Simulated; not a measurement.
Computed results, one entry a study.

### CrSi2P4 monolayer in a perpendicular field

The cell holds 7 atoms: 4 P, 2 Si and 1 Cr. Cell: a = 3.367 Å, b = 3.367 Å, c = 27.258 Å, α = 90.0°, β = 90.0°, γ = 120.0°. Vacuum lies along c.

```xyz
7
Lattice="3.3671 0.0000 0.0000 -1.6836 2.9160 0.0000 0.0000 0.0000 27.2582" Properties=species:S:1:pos:R:3
P     0.0000    0.0000    9.0000
Si    0.0000    1.9440   10.0678
P     0.0000    1.9440   12.3155
Cr    0.0000    0.0000   13.6291
P     0.0000    1.9440   14.9427
Si    0.0000    1.9440   17.1904
P     0.0000    0.0000   18.2582
```

- method: plane-wave DFT, PBE-D3(BJ), built-in PAW (and 1 further level or step)
- program: unnamed code
- settings of one run: cutoff 420 eV, 18×18×1 k-mesh, smearing width 0.02585 eV, 1 layers, stack CrSi2P4 monolayer
- cost: 4 runs, 5.1 min in all on 2 threads of Intel Xeon Platinum 8375C at 2.90GHz (Ice Lake), shared host (the runs of this entry)
- notes: The program’s warnings: xc potential rough in thin density. Semilocal functionals give gaps that are too small, and excitons are not included. The first relaxation ran with spin and lost its moment, and the later runs have none; other magnetic states were not tried. The outer anions sit over the metal atoms, one of several polytypes of such layers and not the lowest for every compound.
- gap without field: 0.423 eV
- ionisation energy, upper face: 5.42 eV
- electron affinity, upper face: 5.00 eV
- equivalent conductor thickness, atoms held: 11.2 Å

The induced dipole equals that of a perfect conductor 11.17 Å thick, while the outer atoms lie 9.26 Å apart; an out-of-plane ε follows only once a thickness t is chosen, by 1 − 1/ε = 11.17 Å / t. The gap stays within 0.01 eV of 0.42 eV over the fields run, up to 0.1 V/Å in size.

[Logs are printed without paths, hosts, clocks, repeated set-up lines and the standing remarks that a program may print on its own settings, such as how far it seeks lower states.]

[Hosts, paths, dates, database ids (printed as entryN), source tags and the programs' standing remarks are cut or masked in the printed files.]

[Maps of the electrostatic potential energy from the program leave out the sawtooth potential of an applied field or a dipole correction, so their vacuum need not be flat; planar profiles and work functions include it.]
